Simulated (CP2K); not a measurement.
# Inner-shell spectrum of thioanisole

Aim: the absorption lines of gas-phase thioanisole (S L₂,₃ edge), atom by atom, and how they depend on functional, basis and the core-level correction.

Main program and level: CP2K 2026.2; linear-response TDDFT with core-valence separation, all-electron GAPW.

### 1. Set-up

Bond lengths: C1–S2 1.812 Å, S2–C3 1.784 Å, C3–C4 1.399 Å, C4–C5 1.397 Å, C5–C6 1.394 Å, C6–C7 1.394 Å, C3–C8 1.398 Å, C7–C8 1.397 Å, C1–H9 1.093 Å, C1–H10 1.093 Å, C1–H11 1.094 Å, C4–H12 1.087 Å, C5–H13 1.087 Å, C6–H14 1.087 Å. Angles: C1–S2–C3 99.9°, S2–C1–H9 109.0°, S2–C1–H10 111.0°, S2–C1–H11 110.6°, H9–C1–H10 108.3°, H9–C1–H11 108.5°, H10–C1–H11 109.5°, S2–C3–C4 121.6°, S2–C3–C8 119.1°, C4–C3–C8 119.3°, C3–C4–C5 120.3°, C3–C4–H12 120.7°, C5–C4–H12 119.0°, C4–C5–C6 120.1°.

### 2. Relaxing the start structure

The start structure is a rough guess, built from the bonding pattern.

The input, run.inp:

```
&GLOBAL
  PROJECT mol
  RUN_TYPE GEO_OPT
  PRINT_LEVEL LOW
  PREFERRED_DIAG_LIBRARY SCALAPACK
&END GLOBAL
&MOTION
  &GEO_OPT
    OPTIMIZER BFGS
    MAX_ITER 60
    MAX_FORCE 6.0E-4
    MAX_DR 6.0E-3
    RMS_DR 3.0E-3
  &END GEO_OPT
&END MOTION
&FORCE_EVAL
  &DFT
    BASIS_SET_FILE_NAME BASIS_MOLOPT_UZH
    POTENTIAL_FILE_NAME POTENTIAL_UZH
    CHARGE 0
    &MGRID
      CUTOFF 320
      REL_CUTOFF 40
    &END MGRID
    &SCF
      EPS_SCF 1.0E-6
      MAX_SCF 60
    &END SCF
    &XC
      &XC_FUNCTIONAL PBE
      &END XC_FUNCTIONAL
    &END XC
  &END DFT
  &SUBSYS
    &CELL
      ABC 15 15 15
      PERIODIC XYZ
    &END CELL
    &TOPOLOGY
      &CENTER_COORDINATES
      &END CENTER_COORDINATES
    &END TOPOLOGY
    &COORD
      C    -2.805400   -0.601200   -0.213400
      S    -1.803100    0.328500   -1.403300
      C    -0.219100    0.263600   -0.585500
      C     0.394100   -0.953000   -0.269600
      C     1.640400   -0.972100    0.361400
      C     2.283700    0.224500    0.672700
      C     1.685100    1.440500    0.348000
      C     0.439400    1.459600   -0.283400
      H    -3.853600   -0.560000   -0.521900
      H    -2.499100   -1.649800   -0.179200
      H    -2.720700   -0.163400    0.785200
      H    -0.082800   -1.896100   -0.522300
      H     2.111500   -1.921300    0.603400
      H     3.254600    0.209600    1.161300
      H     2.188300    2.375000    0.582300
      H    -0.013300    2.415800   -0.535600
    &END COORD
    &KIND C
      BASIS_SET TZV2P-MOLOPT-PBE-GTH-q4
      POTENTIAL GTH-PBE-q4
    &END KIND
    &KIND S
      BASIS_SET TZV2P-MOLOPT-PBE-GTH-q6
      POTENTIAL GTH-PBE-q6
    &END KIND
    &KIND H
      BASIS_SET TZV2P-MOLOPT-PBE-GTH-q1
      POTENTIAL GTH-PBE-q1
    &END KIND
  &END SUBSYS
&END FORCE_EVAL
```

On the command line:

```bash
$ OMP_NUM_THREADS=2 cp2k.psmp -i run.inp -o run.out
```

Numbers of over 12 decimals in the logs are rounded to 6 here.

What it wrote:

```text
 [... set-up and first SCF ...]
    18 DIIS/Diag.  0.42E-06    2.1     0.00000050       -54.7683267537 -1.76E-12
  *** SCF run converged in    18 steps ***
  Electronic density on regular grids:        -41.9999999997        0.0000000003
  Core density on regular grids:               41.9999999965       -0.0000000035
  Total charge density on r-space grids:       -0.0000000032
  Total charge density g-space grids:          -0.0000000032
  Overlap energy of the core charge distribution:               3.92578e-06
[...]
Total charge density on r-space grids:       -0.0000000032
  Total charge density g-space grids:          -0.0000000032
  Overlap energy of the core charge distribution:               3.59302e-06
  Self energy of the core charge distribution:               -128.745377
  Core Hamiltonian energy:                                     38.479294
  Hartree energy:                                              52.762212
  Exchange-correlation energy:                                -17.267942
  Total energy:                                               -54.771810
 ENERGY| Total FORCE_EVAL ( QS ) energy [hartree]            -54.771810
```

Run time: 22 min. Hardware: 2 threads of Arm Neoverse V1, shared host; peak memory 1.6 GiB; 38 min of CPU time.

The optimisation converged. Bond lengths (Å): C1–S2 1.806, S2–C3 1.765, C3–C4 1.404, C3–C8 1.409, C4–C5 1.400, C5–C6 1.396, C6–C7 1.401, C7–C8 1.393, C–H 1.088 to 1.098.

### 3. S L₂,₃ edge, PBEh(45%), aug-cc-pVDZ

One atom of each bonding pattern is excited: S2 (bonded to 2 C).

The input, run.inp:

```
&GLOBAL
  PROJECT mol
  RUN_TYPE ENERGY
  PRINT_LEVEL LOW
  PREFERRED_DIAG_LIBRARY SCALAPACK
&END GLOBAL
&FORCE_EVAL
  &DFT
    BASIS_SET_FILE_NAME EMSL_BASIS_SETS
    POTENTIAL_FILE_NAME POTENTIAL
    AUTO_BASIS RI_XAS MEDIUM
    CHARGE 0
    &MGRID
      CUTOFF 300
      REL_CUTOFF 50
      NGRIDS 5
    &END MGRID
    &QS
      METHOD GAPW
    &END QS
    &POISSON
      PERIODIC NONE
      PSOLVER WAVELET
    &END POISSON
    &SCF
      SCF_GUESS ATOMIC
      EPS_SCF 1.0E-07
      MAX_SCF 60
    &END SCF
    &RELATIVISTIC
      METHOD ZORA
      ZORA_TYPE MP
      TRANSFORMATION ATOM
    &END RELATIVISTIC
    &XC
      &XC_FUNCTIONAL
        &HYB_GGA_XC_PBEH
          _BETA 0.45
        &END HYB_GGA_XC_PBEH
      &END XC_FUNCTIONAL
      &HF
        FRACTION 0.45
        &MEMORY
          MAX_MEMORY 6000
        &END MEMORY
      &END HF
    &END XC
    &XAS_TDP
      &DONOR_STATES
        DEFINE_EXCITED BY_INDEX
        ATOM_LIST 2
        STATE_TYPES 2p
        N_SEARCH 12
        LOCALIZE
      &END DONOR_STATES
      TAMM_DANCOFF T
      N_EXCITED 16
      EXCITATIONS RCS_SINGLET
      EXCITATIONS RCS_TRIPLET
      SOC
      GRID S 150 200
      &KERNEL
        RI_REGION 3
        &XC_FUNCTIONAL
          &HYB_GGA_XC_PBEH
            _BETA 0.45
          &END HYB_GGA_XC_PBEH
        &END XC_FUNCTIONAL
        &EXACT_EXCHANGE
          FRACTION 0.45
        &END EXACT_EXCHANGE
      &END KERNEL
    &END XAS_TDP
    &LOCALIZE
    &END LOCALIZE
  &END DFT
  &SUBSYS
    &CELL
      ABC 16 16 16
      PERIODIC NONE
    &END CELL
    &TOPOLOGY
      &CENTER_COORDINATES
      &END CENTER_COORDINATES
    &END TOPOLOGY
    &COORD
      C    -2.799745   -0.870042   -0.369558
      S    -1.999019    0.705019   -0.743372
      C    -0.325014    0.449297   -0.245566
      C     0.184733   -0.752746    0.271451
      C     1.533698   -0.841727    0.635355
      C     2.387137    0.254110    0.491691
      C     1.878829    1.453734   -0.022305
      C     0.538237    1.554372   -0.387922
      H    -3.852777   -0.737941   -0.647127
      H    -2.377911   -1.691270   -0.963188
      H    -2.743427   -1.108447    0.700448
      H    -0.457177   -1.622724    0.394716
      H     1.914724   -1.781672    1.035737
      H     3.435776    0.177313    0.776008
      H     2.530949    2.319773   -0.139246
      H     0.150988    2.492952   -0.787123
    &END COORD
    &KIND C
      BASIS_SET aug-cc-pVDZ
      POTENTIAL ALL
    &END KIND
    &KIND S
      BASIS_SET aug-cc-pVDZ
      POTENTIAL ALL
    &END KIND
    &KIND H
      BASIS_SET aug-cc-pVDZ
      POTENTIAL ALL
    &END KIND
  &END SUBSYS
&END FORCE_EVAL
```

What it wrote:

```text
[banner, memory and clock lines left out]
 [... set-up lines ...]
 [... banner ...]
 TOTAL NUMBERS AND MAXIMUM NUMBERS
  Total number of            - Atomic kinds:                                   3
                             - Atoms:                                         16
                             - Shell sets:                                   104
                             - Shells:                                       114
                             - Primitive Cartesian functions:                199
                             - Cartesian basis functions:                    276
                             - Spherical basis functions:                    260
  Maximum angular momentum of the orbital basis functions:                     2
 SCF PARAMETERS         Density guess:                                    ATOMIC
                        max_scf:                                              60
                        max_scf_history:                                       0
                        max_diis:                                              4
                        eps_scf:                                        1.00E-07
                        eps_scf_history:                                0.00E+00
                        eps_diis:                                       1.00E-01
                        eps_eigval:                                     1.00E-05
                        level_shift [a.u.]:                             0.000000
                        Mixing method:                           DIRECT_P_MIXING
                        No outer SCF
 Extrapolation method: initial_guess
 Number of electrons:                                                         66
 Number of occupied orbitals:                                                 33
 Number of molecular orbitals:                                                33
 Number of orbital functions:                                                260
 Number of independent orbital functions:                                    260
 SCF WAVEFUNCTION OPTIMIZATION
  Step     Update method      Time    Convergence         Total energy    Change
     1 P_Mix/Diag. 0.40E+00   47.9     5.96201660      -673.4757765195 -6.73E+02
     2 P_Mix/Diag. 0.40E+00    8.8     3.56644325      -672.2086491687  1.27E+00
     3 P_Mix/Diag. 0.40E+00    8.8     2.15467679      -671.6350361644  5.74E-01
     4 P_Mix/Diag. 0.40E+00    8.9     1.30891165      -671.3615850530  2.73E-01
     5 P_Mix/Diag. 0.40E+00    8.8     0.79474539      -671.2237565700  1.38E-01
     6 P_Mix/Diag. 0.40E+00    8.8     0.48157962      -671.1507926655  7.30E-02
     7 P_Mix/Diag. 0.40E+00    8.8     0.29098766      -671.1106353976  4.02E-02
     8 P_Mix/Diag. 0.40E+00    8.7     0.18883510      -671.0878945130  2.27E-02
     9 P_Mix/Diag. 0.40E+00    8.7     0.12237329      -671.0747588783  1.31E-02
    10 P_Mix/Diag. 0.40E+00    8.9     0.07882961      -671.0670701956  7.69E-03
    11 DIIS/Diag.  0.49E-03    8.9     0.05505592      -671.0625305566  4.54E-03
    12 DIIS/Diag.  0.15E-04    8.8     0.00016730      -671.0558378363  6.69E-03
    13 DIIS/Diag.  0.72E-05    8.7     0.00011944      -671.0558378385 -2.23E-09
    14 DIIS/Diag.  0.37E-05    8.8     0.00004194      -671.0558378387 -2.36E-10
    15 DIIS/Diag.  0.11E-05    8.7     0.00001401      -671.0558378388 -5.25E-11
    16 DIIS/Diag.  0.29E-06    8.8     0.00000377      -671.0558378388 -7.73E-12
    17 DIIS/Diag.  0.17E-06    8.7     0.00000047      -671.0558378388 -7.96E-13
    18 DIIS/Diag.  0.14E-06    8.7     0.00000032      -671.0558378388  1.71E-12
    19 DIIS/Diag.  0.31E-07    8.7     0.00000009      -671.0558378388 -1.14E-12
  *** SCF run converged in    19 steps ***
  Electronic density on regular grids:        -46.0040628225       19.9959371775
  Core density on regular grids:               66.0000000000       -0.0000000000
  Hard and soft densities (Lebedev):         -395.3999699082     -375.4040332201
  Total Rho_soft + Rho1_hard - Rho1_soft      -65.9999995106
  Total charge density (r-space):               0.0000004894
  Total Rho_soft + Rho0_soft (g-space):         0.0000005790
  Overlap energy of the core charge distribution:               1.3254e-05
  Self energy of the core charge distribution:               -387.016510
  Core Hamiltonian energy:                                   -277.594956
  Hartree energy:                                             133.513473
  Exchange-correlation energy:                                -12.212971
  Hartree-Fock Exchange energy:                               -28.859133
  GAPW| Exc from hard and soft atomic rho1:                   -25.163609
  GAPW| local Eh = 1 center integrals:                        -73.722145
  Total energy:                                              -671.055838
  !===========================================================================!
  !                              XAS TDP                                      !
  !    Starting TDDFPT driven X-rays absorption spectroscopy calculations     !
  !===========================================================================!
  # Create and initialize the XAS_TDP environment
 LOCALIZE| The spread relative to a set of orbitals is computed
 LOCALIZE| Orbitals to be localized: Those with index between          1 and       12
 LOCALIZE| Spread defined by the Berry phase operator
 LOCALIZE| Optimal unitary transformation generated by Jacobi algorithm
  XAS_TDP| Reference calculation: Restricted Closed-Shell Kohn-Sham
  XAS_TDP| Tamm-Dancoff Approximation (TDA): On
  XAS_TDP| Transition Dipole Representation: VELOCITY
  XAS_TDP| EPS_PGF_XAS: 1.0E-05 (= EPS_PGF_ORB)
  XAS_TDP| EPS_FILTER: 1.0E-10
  XAS_TDP| Radial Grid(s) Info: Kind,  na,  nr
                                   S, 150, 200
  XAS_TDP| RI Region's Radius:  3.00 Ang
  XAS_TDP| XC Kernel Functional(s) used for the kernel:
 [... set-up lines ...]
  XAS_TDP| Exact Exchange Kernel: Yes
  EXACT_EXCHANGE| Scale: 0.450
  EXACT_EXCHANGE| Potential : Coulomb
  EXACT_EXCHANGE| EPS_SCREENING: 1.0E-08
  XAS_TDP| Overlap matrix occupation:  1.00
  # Localizing core orbitals for better identification
    Spread Functional     sum_in -w_i ln(|z_in|^2)    sum_in w_i(1-|z_in|^2)
                          sum_in w_i(1-|z_in|^2)/n
    Initial Spread (Berry) :                12.5159052886       12.0530912396
                                             1.0044242700
    Localization by iterative Jacobi rotation
    Localization  for spin   1 converged in   3752 iterations
    Spread Functional     sum_in -w_i ln(|z_in|^2)    sum_in w_i(1-|z_in|^2)
                          sum_in w_i(1-|z_in|^2)/n
    Total Spread (Berry) :                   1.4976444275        1.4960095112
                                             0.1246674593
  # Diagonalize localized MOs wrt the KS matrix in the subspace of each excited
    atom for better donor state identification.
  # Assign the relevant subset of the   12  lowest energy MOs to excited atoms
                    Associated    Associated        Distance to   MO spread (Ang^2)
  Spin  MO index    atom index     atom kind    MO center (Ang)   -w_i ln(|z_ij|^2)
     1         1             2             S          3.082E-06           3.565E-03
     1         9             2             S          2.375E-03           7.645E-02
     1        10             2             S          8.830E-05           6.828E-02
     1        11             2             S          2.247E-03           6.819E-02
     1        12             2             S          4.842E-05           6.805E-02
  # Integrating the xc kernel on the atomic grids ...
      Excited atom, natoms in RI_REGION:
                 2                    9
  # Computing the RI 3-center Coulomb integrals ...
  # Computing the RI 3-center Exchange integrals for batch    1(/   1) of 1 atoms of kind: S
  # Start of calculations for donor state of type 2p for atom   2 of kind S
    The following localized MO(s) have been associated with the donor state(s)
    based on the overlap with the components of a minimal STO basis:
                                             Spin   MO index     overlap(sum)
                                                1         10          1.61671
                                                1         11          1.46256
                                                1         12          1.39370
    The next best overlap for spin 1 is 0.01365 for MO with index    9
    Mulliken population analysis retricted to the associated MO(s) yields:
                                                  Spin  MO index     charge
                                                     1        10      1.003
                                                     1        11      1.002
                                                     1        12      1.000
    Calculations done:
    First singlet XAS excitation energy (eV):                164.340532
    First triplet XAS excitation energy (eV):                164.121216
    First SOC XAS excitation energy (eV):                    163.772141
  !===========================================================================!
  !     End of TDDFPT driven X-rays absorption spectroscopy calculations      !
  !===========================================================================!
 ENERGY| Total FORCE_EVAL ( QS ) energy [hartree]           -671.055838
```

Elapsed: 3.6 min, on 2 threads; peak memory 4.2 GiB; 6.5 min of CPU time.

260 basis functions. The leading line of an atom is its first one with 35 % of the strongest within 2.5 eV of its lowest line over the strength cut. The first lines with a strength over 0.0003, states within 0.01 eV together:

```csv
atom,energy (eV),states,"strength, one atom"
S2 (bonded to 2 C),163.95,1,0.0018
,164.20,1,0.0015
,164.96,2,0.0006
,165.04,1,0.0006
,165.07,2,0.0007
,165.09,3,0.0019
,165.21,3,0.0005
```

Broadened with Gaussians of full width 0.5 eV, alike atoms added (oscillator strength per eV; rows of zeros left out):

```csv
E (eV),sum
163.75,0.003
164.00,0.005
164.25,0.004
164.50,0.001
164.75,0.004
165.00,0.017
165.25,0.026
165.50,0.013
165.75,0.005
166.00,0.009
166.25,0.015
166.50,0.013
166.75,0.007
167.00,0.007
167.25,0.005
167.50,0.002
167.75,0.002
168.00,0.003
168.25,0.003
168.50,0.002
168.75,0.001
169.00,0.001
169.25,0.001
169.50,0.001
```

### 4. GW2X correction, S L₂,₃ edge

Changed: GW2X switched on. The orbitals of the earlier run with this functional and basis are copied in, so most of the SCF is skipped.

run.inp, as its differences from that of step 3:

```diff
@@ -25,3 +25,3 @@
     &SCF
-      SCF_GUESS ATOMIC
+      SCF_GUESS RESTART
       EPS_SCF 1.0E-07
@@ -72,2 +72,4 @@
       &END KERNEL
+      &GW2X
+      &END GW2X
     &END XAS_TDP
```

What it wrote:

```text
 [... SCF ...]
 Total energy:                                              -671.055838
 [...]
  # Start of calculations for donor state of type 2p for atom   2 of kind S
    The following localized MO(s) have been associated with the donor state(s)
    based on the overlap with the components of a minimal STO basis:
                                             Spin   MO index     overlap(sum)
                                                1         10          1.61671
                                                1         11          1.46256
                                                1         12          1.39370
    The next best overlap for spin 1 is 0.01365 for MO with index    9
    Mulliken population analysis retricted to the associated MO(s) yields:
                                                  Spin  MO index     charge
                                                     1        10      1.003
                                                     1        11      1.002
                                                     1        12      1.000
    - GW2X correction for donor MO with spin  1 and MO index   10:
                             iteration                convergence (eV)
                                     1                        9.148868
                                     2                        1.091457
                                     3                        0.006942
      Final GW2X shift for this donor MO (eV):   2.959321
    - GW2X correction for donor MO with spin  1 and MO index   11:
                             iteration                convergence (eV)
                                     1                        9.158261
[...]
Final GW2X shift for this donor MO (eV):   3.009334
    - GW2X correction for donor MO with spin  1 and MO index   12:
                             iteration                convergence (eV)
[...]
2                        1.107611
                                     3                        0.007135
      Final GW2X shift for this donor MO (eV):   3.057451
    Calculations done:
    First singlet XAS excitation energy (eV):                167.397981
    First triplet XAS excitation energy (eV):                167.080911
    First SOC XAS excitation energy (eV):                    166.756394
    Ionization potentials for XPS (GW2X + SOC):              171.580012
                                                             170.534776
                                                             170.446848
  !===========================================================================!
  !     End of TDDFPT driven X-rays absorption spectroscopy calculations      !
  !===========================================================================!
 ENERGY| Total FORCE_EVAL ( QS ) energy [hartree]           -668.951531
```

Elapsed: 75 s, on 2 threads; peak memory 4.5 GiB; 2.3 min of CPU time.

The closing ENERGY line (-668.952 Ha) differs from the SCF total energy (-671.056 Ha); it is printed after the GW2X step and isn't used here.

The lowest line over the strength cut lies at 166.96 eV, against 163.95 eV (PBEh(45%), aug-cc-pVDZ).

Core ionisation energies at this level: S2 170.45/170.53/171.58 eV; the 2p½ level lies 1.09 eV above the 2p3/2 pair.

(Continued in part 2 of 2.)

[Banner, clock and machine lines of the logs are left out without a mark of their own.]

[Logs are printed without paths, hosts, clocks, repeated set-up lines and the standing remarks that a program may print on its own settings, such as how far it seeks lower states.]

[Hosts, paths, dates, database ids (printed as entryN), source tags and the programs' standing remarks are cut or masked in the printed files.]
